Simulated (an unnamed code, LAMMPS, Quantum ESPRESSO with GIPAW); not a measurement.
# 29Si and 33S NMR of a model of thiosilicate glass, part 3 of 3

LAMMPS, the unnamed code and Quantum ESPRESSO with GIPAW; PBE.

So far. Step 1 (A classical quench): After the quench: O replaced by S; the volume is scaled by 1.9. Step 3 (Field gradients): The largest coupling is 26.0 MHz, on S14 (bridging Si-S-Si).

## 6. Sites, surroundings and shifts

A spectrum shows classes of sites and no single atoms, so each atom is labelled by its neighbours.

The shieldings hold no macroscopic shape term. Neighbours count within bond cut-offs, each next neighbour once, also across a shared edge; Qn counts bridges to any network cation, and angles are those at anions between two network cations; modifiers count anions within a fixed reach (Li 2.6, Na and Ca 3.0, Sr 3.2, Ba 3.4, K 3.45 Å to O), and bonds to H stay out of an anion's mean; (×n) marks like atoms. Qn is a tetrahedron with n bridging anions; a number in brackets is a coordination number. C_Q is for 33S.

```csv
atom,surroundings,further,mean bond (Å),bridge angle (°),σ_iso (ppm),span (ppm),C_Q (MHz),η_Q
Si1,Q4,next 4 Si,2.143,114,315.4,109.3,-,-
Si2,Q4,next 4 Si,2.140,113,320.7,73.7,-,-
Si3,Q4,next 4 Si,2.134,117,322.2,51.8,-,-
Si4,Q4,next 4 Si,2.140,113,319.8,46.4,-,-
Si5,Q4,next 4 Si,2.136,109,315.0,77.6,-,-
Si6,Q4,next 4 Si,2.155,119,309.9,57.0,-,-
Si7,Q4,next 4 Si,2.143,115,311.2,90.5,-,-
Si8,Q4,next 4 Si,2.165,115,304.9,103.0,-,-
Si9,Q4,next 4 Si,2.147,115,310.2,40.5,-,-
Si10,Q4,next 4 Si,2.155,119,307.9,98.1,-,-
S11,bridging Si-S-Si,-,2.121,110,416.1,158.3,22.8,0.66
S12,bridging Si-S-Si,-,2.157,109,428.7,106.7,24.9,0.75
S13,bridging Si-S-Si,-,2.158,115,414.3,155.9,25.1,0.79
S14,bridging Si-S-Si,-,2.173,122,413.6,99.7,26.0,0.94
S15,bridging Si-S-Si,-,2.141,117,386.4,125.3,25.4,0.72
S16,bridging Si-S-Si,-,2.148,119,439.6,114.9,24.6,0.77
S17,bridging Si-S-Si,-,2.137,120,371.5,144.1,22.7,0.92
S18,bridging Si-S-Si,-,2.154,104,376.5,124.2,24.1,0.78
S19,bridging Si-S-Si,-,2.148,112,367.0,131.0,25.2,0.76
S20,bridging Si-S-Si,-,2.135,110,433.8,100.2,24.1,0.75
S21,bridging Si-S-Si,-,2.133,122,367.1,159.4,24.0,0.78
S22,bridging Si-S-Si,-,2.133,115,420.9,146.5,22.9,0.86
S23,bridging Si-S-Si,-,2.148,118,409.7,212.9,23.3,0.90
S24,bridging Si-S-Si,-,2.133,108,416.4,183.9,24.0,0.76
S25,bridging Si-S-Si,-,2.152,107,361.1,165.0,24.5,0.78
S26,bridging Si-S-Si,-,2.155,114,438.6,154.4,23.8,0.90
S27,bridging Si-S-Si,-,2.136,116,388.4,177.8,22.9,0.83
S28,bridging Si-S-Si,-,2.141,121,376.1,231.0,23.6,0.85
S29,bridging Si-S-Si,-,2.175,126,424.6,237.4,24.8,0.96
S30,bridging Si-S-Si,-,2.139,113,433.8,224.0,23.4,0.68
```

Gathered by surroundings (P_Q = |C_Q| (1 + η²/3)^½):

```csv
nucleus,surroundings,atoms,scale,mean (ppm),range (ppm),mean P_Q (MHz)
29Si,Q4,10,σ_iso,313.7,304.9 to 322.2,-
33S,bridging Si-S-Si,20,σ_iso,404.2,361.1 to 439.6,26.62
```

## 7. A bad input

Contents of scf.in:

```
&control
  calculation = 'scf'
  prefix = 'x'
  outdir = './tmp/'
  pseudo_dir = './'
/
&system
  ibrav = 0
  nat = 30
  ntyp = 2
  ecutwfc = 50
  ecutrho = 300
  nbnd = 80
  nosym = .true.
/
&electrons
  conv_thr = 1.0d-09
  mixing_beta = 0.7
  electron_maxstep = 3
/
ATOMIC_SPECIES
  Si 28.085 Si.pbe-n-kjpaw_psl.1.0.0-gipaw.UPF
  S 32.060 S.pbe-n-kjpaw_psl.1.0.0-gipaw.UPF
CELL_PARAMETERS angstrom
  9.44488542 -0.61485342 -0.51123919
  -0.61485342 8.60972033 0.38531020
  -0.51123919 0.38531020 8.64023361
ATOMIC_POSITIONS crystal
  Si 0.60698735 0.17730060 0.63179207
  Si 0.12794938 0.34960411 0.48949313
[... 22 atom lines left out ...]
  S 0.87297513 0.87871182 0.82954576
  S 1.07336258 0.70579553 0.14730492
  S 0.01900842 0.24544493 1.05423056
  S 0.36330988 0.07153874 0.12117733
  S 0.89565790 0.80909739 0.41399631
  S 0.73003002 0.24062088 0.84270268
K_POINTS automatic
  2 2 2 1 1 1
```

On the command line:

```console
mpirun -np 4 pw.x -nk 2 -in scf.in > scf.out
```

The log of the run:

```text
[banner, memory and clock lines left out]
bravais-lattice index     =            0
     lattice parameter (alat)  =      17.9121  a.u.
     unit-cell volume          =    4696.3570 (a.u.)^3
     number of atoms/cell      =           30
     number of atomic types    =            2
     number of electrons       =       160.00
     number of Kohn-Sham states=           80
     kinetic-energy cutoff     =      50.0000  Ry
     charge density cutoff     =     300.0000  Ry
     scf convergence threshold =      1.0E-09
     mixing beta               =       0.7000
     number of iterations used =            8  plain     mixing
     Exchange-correlation= SLA-PW-PBX-PBC
                           (   1   4   3   4   0   0   0)
[...]
Si                4.00    28.08500     Si( 1.00)
     S                 6.00    32.06000     S ( 1.00)

     No symmetry found
[...]
number of k points=     4
[...]
Dense  grid:   412109 G-vectors     FFT dimensions: ( 100,  96,  96)

     Smooth grid:   224373 G-vectors     FFT dimensions: (  81,  75,  75)

     Initial potential from superposition of free atoms

     starting charge     159.9938, renormalised to     160.0000
     Starting wfcs are  120 randomized atomic wfcs

     Self-consistent Calculation

     iteration #  1     ecut=    50.00 Ry     beta= 0.70
     Davidson diagonalization with overlap
     ethr =  1.00E-02,  avg # of iterations =  2.0

     Threshold (ethr) on eigenvalues was too large:
     Diagonalizing with lowered threshold

     Davidson diagonalization with overlap
     ethr =  7.92E-04,  avg # of iterations =  2.0

     total energy              =   -1793.83732579 Ry
     estimated scf accuracy    <       1.16202177 Ry

     iteration #  2     ecut=    50.00 Ry     beta= 0.70
     Davidson diagonalization with overlap
     ethr =  7.26E-04,  avg # of iterations =  3.0

     total energy              =   -1794.11318943 Ry
     estimated scf accuracy    <       0.44606427 Ry

     iteration #  3     ecut=    50.00 Ry     beta= 0.70
     Davidson diagonalization with overlap
     ethr =  2.79E-04,  avg # of iterations =  2.0

     total energy              =   -1794.19408123 Ry
     estimated scf accuracy    <       0.02795819 Ry

     End of self-consistent calculation

     convergence NOT achieved after   3 iterations: stopping

     XML data file, charge density
```

The SCF did not converge, so no response was computed. The fault: too few SCF iterations.

## 8. What came out

* non-bridging anions per network cation: 0.00
* 29Si in Q4: 10 atoms, mean σ_iso 313.7 ppm
* 33S, bridging Si-S-Si: 20 atoms, mean σ_iso 404.2 ppm, mean P_Q 26.62 MHz

What this shows: The 30 atoms fall into 2 classes of surroundings; 29Si covers σ_iso 304.9 to 322.2 ppm over Q4. Over the 10 sites of class Q4, σ_iso falls with the mean bond length, by 5.3 ppm for each 0.01 Å (correlation -0.87). The cell shrank by 16.1 % in volume. A cell this small, quenched at 10 K/ps, samples local units but gives no reliable shares of them. The network was inherited from an oxide model and only relaxed after the swap, so homopolar bonds and edge-sharing tetrahedra are likely too rare. The k mesh (2×2×2, shifted) is coarse and was not converged for this cell.

[Banner, clock, file and message-heading lines were taken out of the pw.x and gipaw.x logs.]

[Logs are printed without paths, hosts, clocks, repeated set-up lines and the standing remarks that a program may print on its own settings, such as how far it seeks lower states.]

[Hosts, paths, dates, database ids (printed as entryN), source tags and the programs' standing remarks are cut or masked in the printed files.]

[Where a shifted k mesh is named, it is that of the shielding runs; field gradients and relaxations by the unnamed code can have run on the unshifted mesh.]

[This study's Quantum ESPRESSO runs used a patched development version (8.0dev).]
